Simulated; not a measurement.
# 3-layer In2S2 (AB) in a perpendicular field, part 2 of 3

What dipole does a perpendicular field induce in the 3-layer In2S2 (AB), and does the gap follow? A positive field points along +c.

Plane-wave DFT, PBE-D3(BJ), built-in PAW.

So far. Step 2 (Relaxing the slab): The lattice constant a goes from 3.900 to 3.879 Å.

### 3. Atoms held, field 0, start network

A sawtooth potential applies the field, turning back in the middle of the vacuum. With the dipole correction the typed value is the field outside the slab. The induced dipole is small, so the SCF threshold is tight.

The cell differs from the one that the last finished run ended in (c 73.038 → 39.271 Å).

The input, input.yaml:

```yaml
crystal:
  lattice:
    - [3.8792001181, 0.0, 0.0]
    - [-1.939600059, 3.3594858486, 0.0]
    - [0.0, 0.0, 39.2710954052]
  atoms:
    - { symbol: S, position: [0.3333333333, 0.6666666667, 0.2291761894] }
    - { symbol: In, position: [0.0, 0.0, 0.2595023554] }
    - { symbol: In, position: [0.0, 0.0, 0.3307479769] }
    - { symbol: S, position: [0.3333333333, 0.6666666667, 0.3608878423] }
    - { symbol: S, position: [0.6666666667, 0.3333333333, 0.4342598255] }
    - { symbol: In, position: [0.3333333333, 0.6666666667, 0.4643945431] }
    - { symbol: In, position: [0.3333333333, 0.6666666667, 0.5356054569] }
    - { symbol: S, position: [0.6666666667, 0.3333333333, 0.5657401745] }
    - { symbol: S, position: [0.3333333333, 0.6666666667, 0.6391121577] }
    - { symbol: In, position: [0.0, 0.0, 0.6692520231] }
    - { symbol: In, position: [0.0, 0.0, 0.7404976446] }
    - { symbol: S, position: [0.3333333333, 0.6666666667, 0.7708238106] }
kpoints:
  mp_grid: { grid: [12, 12, 1] }
  band_path:
    path: [[0, 0, 0], [0.5, 0, 0], [0.33333333, 0.33333333, 0], [0, 0, 0]]
    npoints: 16
hamiltonian:
  xc: pbe
  dispersion: d3bj
scf:
  occupations: { method: fermi_dirac, width: 0.02585 }
  convergence: { dr2_threshold: 1.0e-10 }
efield:
  axis: 3
  dipole_correction: true
  ramp_position: 0.97
  ramp_width: 0.06
  amplitude: 0
output:
  dos: { projected: true, e_range: [-6, 5] }
  write_potential: true
  write_density: true
  volumetric_format: npy
  elf: true
```

Command:

```
dft run input.yaml --threads 4 --pin off --max-ram 8192MiB --backend cpu --events-out ev --progress --plain --runs-dir out
```

Numbers of over 12 decimals in the logs are rounded to 6 here.

Log:

```text
[...]
Crystal: 12 atoms, lattice volume = 511.786 Å³
Basis set: ecut = 420 eV, 10091 PW (Γ)
Bands: 69, of which v1, the nominal top of the filled ones, is band 57 counted from 1 (56 counted from 0)
Symmetry: 6 space group operations
k-points: 19 of 144 (time reversal used)
[...]
SCF iter   1: F=—  HF=-39008.801396 eV  |F-HF|=—  |Δ(HF+E_count)|=         —  Δρ=1.39e-3  dr2=4.64e-2  ethr=1.77e-3  p=0.000 e·Å  D=1.04e-13 V/Å  ΔV_dip=-0.00 eV  dr2_dipole=2.09e-8  V_vac-E_F(+/−)=5.41/5.41 eV  ⟨swp⟩=7.5  Hψ=5817  notcnv=0  defer=2
efield: sawtooth ramp at fractional position 0.9700 (set: `efield.ramp_position`, or a place that a band, a saddle search or an elastic batch's reference lends), width 0.0600; the density the first Hamiltonian is built on has a dipole p = 0.000 e·Å; the dipole correction subtracts the counter field D = 1.04e-13 V/Å, which shifts the + side's vacuum level by -0.00 eV against the − side's; the planar-averaged density in the ramp window peaks in size at 6.2e-6 e/Å³
[...]
SCF iter   2: F=—  HF=-39008.797241 eV  |F-HF|=—  |Δ(HF+E_count)|=   4.16e-3  Δρ=8.27e-4  dr2=3.06e-2  ethr=4.07e-5  p=-0.000 e·Å  D=-2.19e-5 V/Å  ΔV_dip=0.00 eV  dr2_dipole=8.31e-8  V_vac-E_F(+/−)=5.21/5.21 eV  ⟨swp⟩=2.9  Hψ=2423  notcnv=0  defer=99
[...]
SCF iter  13: F=-39008.795248 eV  HF=-39008.795248 eV  |F-HF|=0.00e0  |Δ(HF+E_count)|=    0.00e0  Δρ=3.03e-8  dr2=5.45e-12  ethr=1.00e-12  p=-0.000 e·Å  D=-3.94e-8 V/Å  ΔV_dip=0.00 eV  dr2_dipole=2.27e-13  V_vac-E_F(+/−)=5.35/5.35 eV  ⟨swp⟩=2.0  Hψ=2464  notcnv=0
SCF 1 converged in 13 iterations: F = -39008.795248 eV  dr2 = 5.45e-12
[...]
NSCF: frozen V_eff on 49 k-points
efield: sawtooth ramp at fractional position 0.9700 (kept from the solve that this one continues, or follows in the run), width 0.0600; the density the first Hamiltonian is built on has a dipole p = -0.000 e·Å; the dipole correction subtracts the counter field D = -3.94e-8 V/Å, which shifts the + side's vacuum level by +0.00 eV against the − side's; the planar-averaged density in the ramp window peaks in size at 2.4e-7 e/Å³
[...]
SCF converged after 13 iterations
Free energy (F): -39008.795248 eV
[...]
Internal energy: -39008.795248 eV  (E = F + TS)
E sigma→0 (E₀):  -39008.795248 eV
Fermi energy:    2.147013 eV
Dipole field:    D = 0.000000 V/Å  (p = 0.000001 e·Å, saw-weighted, corrected)
Work function:   Φ+ = 5.3491 eV   Φ− = 5.3491 eV
Levels:          The Fermi level and band energies are counted from a zero that moves with the ramp; work functions are not
[...]
--- Band table (eV; the first three rows and the last of 19) ---
  k-point 0: bands = [... 53 lower, 0.4438, 0.5552, 0.9947, 1.5325, 2.6904, 3.0641, 3.4736, 4.3432, ... 8 higher]
  k-point 1: bands = [... 53 lower, 0.3818, 0.7491, 1.1120, 1.5501, 3.0606, 3.3299, 3.6633, 4.6616, ... 8 higher]
  k-point 2: bands = [... 53 lower, 0.2144, 0.8732, 1.1684, 1.4673, 3.6704, 3.7973, 3.9779, 4.9939, ... 8 higher]
  k-point 18: bands = [... 53 lower, -0.3090, 0.1844, 0.1889, 0.3618, 3.7564, 3.8175, 3.8431, 4.5753, ... 8 higher]
```

It took 85 s on 4 threads of Intel Xeon at 2.50GHz (Skylake/Cascade Lake), shared host; peak memory 1.9 GiB; 4.9 min of CPU time.

The column dr2 measures how far the density is from self-consistency, as an energy; F and HF (Harris–Foulkes) agree once it is small.

This step gave:

| Quantity | Value |
| --- | --- |
| gap on the k-mesh | 1.140 eV |
| dipole along the normal | 1.02e-6 e·Å |
| gap along the path | 1.140 eV |
| smallest direct gap along the path | 1.158 eV |
| ionisation energy, upper face | 5.946 eV |
| electron affinity, upper face | 4.806 eV |
| gap, the smaller of path and mesh | 1.140 eV |

Running mean over a fixed 2.8 Å (it still follows the layers) of the planar mean; the ramp of the sawtooth is left out. Table of electron's electrostatic potential energy less the Fermi level by z:

z (Å), electron's electrostatic potential energy less the Fermi level (eV) and a bar from the least value:
```
        4       5.35 ##############################
        5       5.35 ##############################
        6       5.32 ##############################
        7       4.72 ############################
        8       1.19 ###################
        9      -3.60 #####
       10      -5.39 
       11      -3.10 #######
       12      -2.92 #######
       13      -5.08 #
       14      -4.42 ###
       15      -0.21 ###############
       16       0.36 ################
       17      -3.46 ######
       18      -5.50 
       19      -3.20 #######
       20      -2.88 #######
       21      -4.97 ##
       22      -4.58 ###
       23      -0.35 ##############
       24       0.44 ################
       25      -3.26 ######
       26      -5.57 
       27      -3.28 ######
       28      -2.84 #######
       29      -4.82 ##
       30      -4.70 ##
       31      -0.10 ###############
       32       4.03 ##########################
       33       5.28 ##############################
       34       5.35 ##############################
       35       5.35 ##############################
```

The density of states has structure finer than the step of the table below, so its rows give means over 0.25 eV, whole bins alone (the curve runs from -6 to 2.52 eV). Peaks (eV: height): -3.790: 13.9, -3.220: 14.5, -2.860: 17.9, -2.750: 18.5, -2.500: 26.2, -2.360: 19.4, 2.020: 13.1.

Table of density of states by energy, zero at the Fermi level of the run, which the smearing sets inside the gap; means over each step:

```csv
energy (eV),density of states (states/eV a cell)
-5.75,7.03
-5.50,3.26
-5.25,2.26
-5.00,1.90
-4.75,1.69
-4.50,1.85
-4.25,3.58
-4.00,8.08
-3.75,9.42
-3.50,7.70
-3.25,10.3
-3.00,12.8
-2.75,14.7
-2.50,16.1
-2.25,10.5
-2.00,6.04
-1.75,8.55
-1.50,4.90
-1.25,5.87
-1.00,3.37
-0.75,1.21
-0.50,0.573
-0.25,0
0.00,0
0.25,0
0.50,0.00847
0.75,0.126
1.00,0.299
1.25,1.46
1.50,4.52
1.75,11.2
2.00,12.3
2.25,9.04
```

Projected DOS per atom over height of the atomic layer and energy from the Fermi level. Layers: S In In S S In In S S In In S from below.

Values in states/eV, 22 rows by 12 columns, each cell a mean:
```
0.45 0.81 0.81 0.44 0.44 0.79 0.79 0.44 0.44 0.81 0.81 0.45
0.75 1.16 1.13 0.75 0.73 1.11 1.11 0.73 0.75 1.13 1.16 0.75
0.43 0.63 0.64 0.42 0.43 0.67 0.67 0.43 0.42 0.64 0.63 0.43
0.07 0.09 0.11 0.08 0.07 0.11 0.11 0.07 0.08 0.11 0.09 0.07
0.01 0.01 0.01 0.01 0.01 0.01 0.01 0.01 0.01 0.01 0.01 0.01
0.00 0.00 0.00 0.00 0.00 0.00 0.00 0.00 0.00 0.00 0.00 0.00
0.00 0.00 0.00 0.00 0.00 0.00 0.00 0.00 0.00 0.00 0.00 0.00
0.01 0.00 0.00 0.01 0.01 0.00 0.00 0.01 0.01 0.00 0.00 0.01
0.09 0.03 0.04 0.12 0.24 0.08 0.08 0.24 0.12 0.04 0.03 0.09
0.66 0.25 0.28 0.65 0.51 0.23 0.23 0.51 0.65 0.28 0.25 0.66
0.51 0.39 0.40 0.53 0.56 0.42 0.42 0.56 0.53 0.40 0.39 0.51
0.91 0.37 0.37 0.77 0.79 0.35 0.35 0.79 0.77 0.37 0.37 0.91
1.50 0.21 0.33 1.64 1.86 0.30 0.30 1.86 1.64 0.33 0.21 1.50
2.53 0.51 0.43 1.98 1.82 0.45 0.45 1.82 1.98 0.43 0.51 2.53
1.68 0.54 0.42 1.49 1.52 0.44 0.44 1.52 1.49 0.42 0.54 1.68
0.89 0.43 0.36 0.83 0.91 0.38 0.38 0.91 0.83 0.36 0.43 0.89
0.78 0.45 0.57 1.26 1.10 0.53 0.53 1.10 1.26 0.57 0.45 0.78
0.32 0.18 0.22 0.48 0.47 0.24 0.24 0.47 0.48 0.22 0.18 0.32
0.18 0.10 0.09 0.18 0.19 0.10 0.10 0.19 0.18 0.09 0.10 0.18
0.20 0.13 0.12 0.20 0.20 0.12 0.12 0.20 0.20 0.12 0.13 0.20
0.30 0.22 0.19 0.28 0.27 0.18 0.18 0.27 0.28 0.19 0.22 0.30
0.59 0.49 0.40 0.52 0.58 0.46 0.46 0.58 0.52 0.40 0.49 0.59
```
Columns: height of the atomic layer (Å) from 9 to 30.3 (not evenly spaced); rows upwards: energy from the Fermi level (eV) from -5.96 to 2.5.

The electronic bands at the labelled points (eV, zero at the Fermi level of the run, which the smearing sets inside the gap):

| point | band 54 | band 55 | band 56 | band 57 | band 58 | band 59 | band 60 | band 61 |
| --- | --- | --- | --- | --- | --- | --- | --- | --- |
| Γ | -1.70 | -1.59 | -1.15 | -0.61 | 0.54 | 0.92 | 1.33 | 2.20 |
| halfway | -2.15 | -1.23 | -1.06 | -0.93 | 1.81 | 1.89 | 2.01 | 2.16 |
| M | -2.55 | -1.95 | -1.80 | -1.78 | 1.18 | 1.28 | 1.43 | 1.58 |
| halfway | -2.42 | -1.84 | -1.81 | -1.80 | 1.64 | 1.68 | 1.72 | 2.12 |
| K | -2.46 | -1.96 | -1.96 | -1.79 | 1.61 | 1.67 | 1.70 | 2.43 |
| halfway | -2.33 | -1.20 | -1.11 | -1.05 | 2.13 | 2.19 | 2.26 | 2.51 |
| Γ | -1.70 | -1.59 | -1.15 | -0.61 | 0.54 | 0.92 | 1.33 | 2.20 |

Electrostatic potential energy in the ca plane at fractional y = 0.667, with atoms of S and In within 0.2 Å of it. With pseudopotentials it is smooth inside the atoms' cores, unlike the true potential.

Ten even steps from '0' (-32 eV) to '9' (8 eV), each cell a mean:
```
99999999999999999999987778898877788999999988
99999999999999999999987667898876788999999888
99999999999999999999988778899877788999999988
99999999999999999998888888999888888889999998
99999999999999999985236899999998853368999987
99999999999999999950002799999998610017999985
99999999999999999840101799999998501106999984
99999999999999999961003799999998710027999986
99999999999999999986447889999998864478999987
99999999999999999999888888899888888899999998
```
Columns run along c (16.0 Å, from fractional 0.04 to 0.45 of the cell; values clipped at the 3rd and 97th percentile), rows up along a (3.9 Å). Atoms in or near the plane, at fractional coordinates: S at (0.23, 0.33), S at (0.36, 0.33).

Valence density in the ca plane at fractional y = 0.667, with atoms of S and In within 0.2 Å of it. It is the smooth field of the valence electrons, not physical close to the nuclei.

Values in units of 1e-1 e/Å³, 6 rows by 16 columns, each cell a mean:
```
0.0 0.0 0.0 0.0 0.0 0.0 0.2 1.0 2.4 1.4 1.1 2.4 1.3 0.4 0.7 2.7
0.0 0.0 0.0 0.0 0.0 0.0 0.4 1.4 2.2 1.3 1.0 2.2 1.7 0.6 0.6 2.5
0.0 0.0 0.0 0.0 0.0 0.1 1.8 6.7 3.2 0.7 0.5 2.1 6.6 3.2 0.5 1.6
0.0 0.0 0.0 0.0 0.0 0.2 4.9 8.2 5.6 0.5 0.3 3.3 8.1 7.4 0.6 2.2
0.0 0.0 0.0 0.0 0.0 0.2 4.1 9.3 5.1 0.5 0.4 3.0 9.0 6.5 0.5 2.0
0.0 0.0 0.0 0.0 0.0 0.1 1.2 4.4 2.7 0.8 0.7 2.0 4.5 2.0 0.5 1.7
```
Columns run along c (16.0 Å, from fractional 0.04 to 0.45 of the cell), rows up along a (3.9 Å). Atoms in or near the plane, at fractional coordinates: S at (0.23, 0.33), S at (0.36, 0.33).

ELF in the ca plane at fractional y = 0.667, with atoms of S and In within 0.2 Å of it. It is the smooth field of the valence electrons, not physical close to the nuclei.

Ten even steps from '0' (0.00) to '9' (0.92), each cell a mean:
```
00000000000000000012222222344322222210014677
00000000000000000000111222354322211000025777
00000000000000000122332222344322223320014677
00000000000000013567775322222222467774102454
00000000000000136899998631100124789998400122
00000000000001258998458741000025874599710012
00000000000001358996027752000026860289820012
00000000000001257998568741000025885699710012
00000000000000136899998631111124689998300122
00000000000000012467765322232222357763002455
```
Columns run along c (16.0 Å, from fractional 0.04 to 0.45 of the cell), rows up along a (3.9 Å). Atoms in or near the plane, at fractional coordinates: S at (0.23, 0.33), S at (0.36, 0.33).

The gap is 1.14 eV, with the valence edge 5.95 eV and the conduction edge 4.81 eV under the upper vacuum level.

### 4. Atoms held, field 0.1 V/Å

Changes to input.yaml since step 3:

```diff
@@ -32,7 +32,6 @@
   dipole_correction: true
-  ramp_position: 0.97
-  ramp_width: 0.06
-  amplitude: 0
+  ramp_position: 0.9682
+  ramp_width: 0.0637
+  amplitude: 0.1
 output:
-  dos: { projected: true, e_range: [-6, 5] }
   write_potential: true
@@ -40,2 +39 @@
   volumetric_format: npy
-  elf: true
```

Log:

```text
[...]
Crystal: 12 atoms, lattice volume = 511.786 Å³
Basis set: ecut = 420 eV, 10091 PW (Γ)
Bands: 69, of which v1, the nominal top of the filled ones, is band 57 counted from 1 (56 counted from 0)
Symmetry: 6 space group operations
k-points: 19 of 144 (time reversal used)
[...]
k-point 0: bands = [... 53 lower, 0.5423, 0.5423, 0.9978, 1.5424, 2.6711, 3.0711, 3.4853, 4.2401, ... 8 higher]
  k-point 1: bands = [... 53 lower, 0.4719, 0.7327, 1.1166, 1.5626, 3.0326, 3.3413, 3.6787, 4.5663, ... 8 higher]
  k-point 2: bands = [... 53 lower, 0.2912, 0.8507, 1.1728, 1.4857, 3.6206, 3.8150, 4.0083, 4.9053, ... 8 higher]
  k-point 18: bands = [... 53 lower, -0.2371, 0.0697, 0.3029, 0.3636, 3.7132, 3.7548, 3.9464, 4.5005, ... 8 higher]
[key lines of the parts left out:]
SCF converged after 15 iterations
Free energy (F): -39008.802658 eV
Fermi energy:    2.143941 eV
Dipole field:    D = 0.052407 V/Å  (p = 0.148223 e·Å, saw-weighted, corrected)
```

Wall time 84 s (4 threads); peak memory 1.7 GiB; 5.2 min of CPU time.

The dipole is 0.148 e·Å, and the gap 1.109 eV.

### 5. Atoms held, field -0.1 V/Å

Changes to input.yaml since step 4:

```diff
@@ -34,3 +34,3 @@
   ramp_width: 0.0637
-  amplitude: 0.1
+  amplitude: -0.1
 output:
```

Log:

```text
[...]
Crystal: 12 atoms, lattice volume = 511.786 Å³
Basis set: ecut = 420 eV, 10091 PW (Γ)
Bands: 69, of which v1, the nominal top of the filled ones, is band 57 counted from 1 (56 counted from 0)
Symmetry: 6 space group operations
k-points: 19 of 144 (time reversal used)
[...]
k-point 0: bands = [... 53 lower, 0.5425, 0.5425, 0.9980, 1.5426, 2.6713, 3.0713, 3.4855, 4.2403, ... 8 higher]
  k-point 1: bands = [... 53 lower, 0.4721, 0.7329, 1.1167, 1.5627, 3.0328, 3.3415, 3.6789, 4.5665, ... 8 higher]
  k-point 2: bands = [... 53 lower, 0.2914, 0.8509, 1.1729, 1.4858, 3.6208, 3.8152, 4.0085, 4.9055, ... 8 higher]
  k-point 18: bands = [... 53 lower, -0.2369, 0.0699, 0.3031, 0.3638, 3.7133, 3.7550, 3.9466, 4.5007, ... 8 higher]
[key lines of the parts left out:]
SCF converged after 15 iterations
Free energy (F): -39008.802658 eV
Fermi energy:    2.144127 eV
Dipole field:    D = -0.052408 V/Å  (p = -0.148225 e·Å, saw-weighted, corrected)
```

Run time: 85 s. Hardware: 4 threads; peak memory 1.7 GiB; 5.1 min of CPU time.

The dipole is -0.148 e·Å, and the gap 1.109 eV.

### 6. Atoms held, field 0.2 V/Å

Changes to input.yaml since step 5:

```diff
@@ -34,3 +34,3 @@
   ramp_width: 0.0637
-  amplitude: -0.1
+  amplitude: 0.2
 output:
```

Log:

```text
[...]
Crystal: 12 atoms, lattice volume = 511.786 Å³
Basis set: ecut = 420 eV, 10091 PW (Γ)
Bands: 69, of which v1, the nominal top of the filled ones, is band 57 counted from 1 (56 counted from 0)
Symmetry: 6 space group operations
k-points: 19 of 144 (time reversal used)
[...]
k-point 0: bands = [... 53 lower, 0.6711, 0.6711, 1.0052, 1.5710, 2.6204, 3.0868, 3.5192, 4.1262, ... 8 higher]
  k-point 1: bands = [... 53 lower, 0.5985, 0.6894, 1.1271, 1.5983, 2.9645, 3.3624, 3.7226, 4.4521, ... 8 higher]
  k-point 2: bands = [... 53 lower, 0.4117, 0.7930, 1.1811, 1.5359, 3.5252, 3.8298, 4.0843, 4.7910, ... 8 higher]
  k-point 18: bands = [... 53 lower, -0.1211, -0.0469, 0.3698, 0.4179, 3.5970, 3.7501, 4.0599, 4.3948, ... 8 higher]
[key lines of the parts left out:]
SCF converged after 17 iterations
Free energy (F): -39008.824896 eV
Fermi energy:    2.137550 eV
Dipole field:    D = 0.104856 V/Å  (p = 0.296564 e·Å, saw-weighted, corrected)
```

Run time: 92 s. Hardware: 4 threads; peak memory 1.7 GiB; 5.4 min of CPU time.

The dipole is 0.297 e·Å, and the gap 1.022 eV.

[end of part 2 of 3]

[Logs are printed without paths, hosts, clocks, repeated set-up lines and the standing remarks that a program may print on its own settings, such as how far it seeks lower states.]

[Hosts, paths, dates, database ids (printed as entryN), source tags and the programs' standing remarks are cut or masked in the printed files.]

[Maps of the electrostatic potential energy from the program leave out the sawtooth potential of an applied field or a dipole correction, so their vacuum need not be flat; planar profiles and work functions include it.]
